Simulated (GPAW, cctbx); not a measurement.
# Reading charge transfer from structure factors

KMgH3, Pm-3m (no. 221), a = 4.0177 Å, b = 4.0177 Å, c = 4.0177 Å, α = 90.00°, β = 90.00°, γ = 90.00°.

```
atom  mult.    x    y    z
  K1      1    0    0    0
 Mg1      1  1/2  1/2  1/2
  H1      3    0  1/2  1/2
```

The structure was built from the perovskite structure type, with a starting volume within about 10 % of a database entry's, and then relaxed; it need not be the stable form.

Absolute values of the static structure factors of the conventional cell from DFT (PBE, GPAW) against free spherical atoms, in electrons:

| hkl | d (Å) | free atoms | crystal |
| --- | --- | --- | --- |
| 010 | 4.018 | 5.33 | 5.17 |
| 011 | 2.841 | 23.03 | 22.73 |
| 111 | 2.320 | 5.94 | 6.64 |
| 020 | 2.009 | 21.32 | 21.86 |
| 021 | 1.797 | 3.57 | 3.43 |
| 121 | 1.640 | 18.02 | 17.93 |
| 022 | 1.421 | 17.13 | 17.32 |
| 122 | 1.339 | 2.87 | 2.81 |
| 030 | 1.339 | 2.87 | 2.73 |
| 031 | 1.270 | 15.30 | 15.29 |

**Question.** Which way does charge move, and which reflections show it best?

Project each element's phase sum on the total phase. |F| rises if density moves to atoms that scatter in phase and falls if it moves to atoms that scatter against it; the rule is for low angles, since changes of shape take over beyond. Where all elements are in phase the terms compete, and the compactness of the donor's and the acceptor's density matters too.

| hkl | K in phase | Mg in phase | H in phase | change (e) | (%) |
| --- | --- | --- | --- | --- | --- |
| 010 | +1.0 | -1.0 | -1.0 | -0.16 | -2.9 |
| 011 | +1.0 | +1.0 | -1.0 | -0.30 | -1.3 |
| 111 | +1.0 | -1.0 | +3.0 | +0.69 | +11.7 |
| 020 | +1.0 | +1.0 | +3.0 | +0.54 | +2.5 |
| 021 | +1.0 | -1.0 | -1.0 | -0.14 | -4.0 |
| 121 | +1.0 | +1.0 | -1.0 | -0.09 | -0.5 |
| 022 | +1.0 | +1.0 | +3.0 | +0.20 | +1.1 |
| 122 | +1.0 | -1.0 | -1.0 | -0.06 | -2.1 |

Low-angle reflections that set elements apart and change by more than 0.05 e: 010, 011, 111 and 021. The signs fit a gain of density on H and a loss on K and Mg. The best witness is 111, +11.7 %, where H enters with +3.0. The real-space density agrees: Voronoi charges K +0.22, Mg +0.29, H -0.17 e. The shortest bond, Mg–H, has Δρ = 0.00 e/Å³ at its midpoint, low for a shared bond; with the charge transfer this is a polar contact.

Run times and hardware (KMgH3), on shared hosts:

| program | run | level | atoms | k-mesh | cutoff | hardware | wall time |
| --- | --- | --- | --- | --- | --- | --- | --- |
| GPAW | relaxation | PBE | 5 | 5×5×5 | 670 eV | 4 MPI ranks of Intel Xeon Platinum 8375C at 2.90GHz (Ice Lake) | 13 s |
| GPAW | SCF and density | PBE | 5 | 6×6×6 | 550 eV | 4 MPI ranks of Intel Xeon Platinum 8375C at 2.90GHz (Ice Lake) | 7.2 s |
| cctbx | structure factors | – | – | – | – | 1 thread of Intel Xeon Platinum 8375C at 2.90GHz (Ice Lake) | 0.22 s |

Each time is that of one step. Some steps read the files of earlier runs, which need not all be listed here.

[Outputs are excerpts: Python notices, other lines and further rows are left out; steps that failed or that the build refused (PBEsol, TPSS) are not shown.]

[Logs are printed without paths, hosts, clocks, repeated set-up lines and the standing remarks that a program may print on its own settings, such as how far it seeks lower states.]
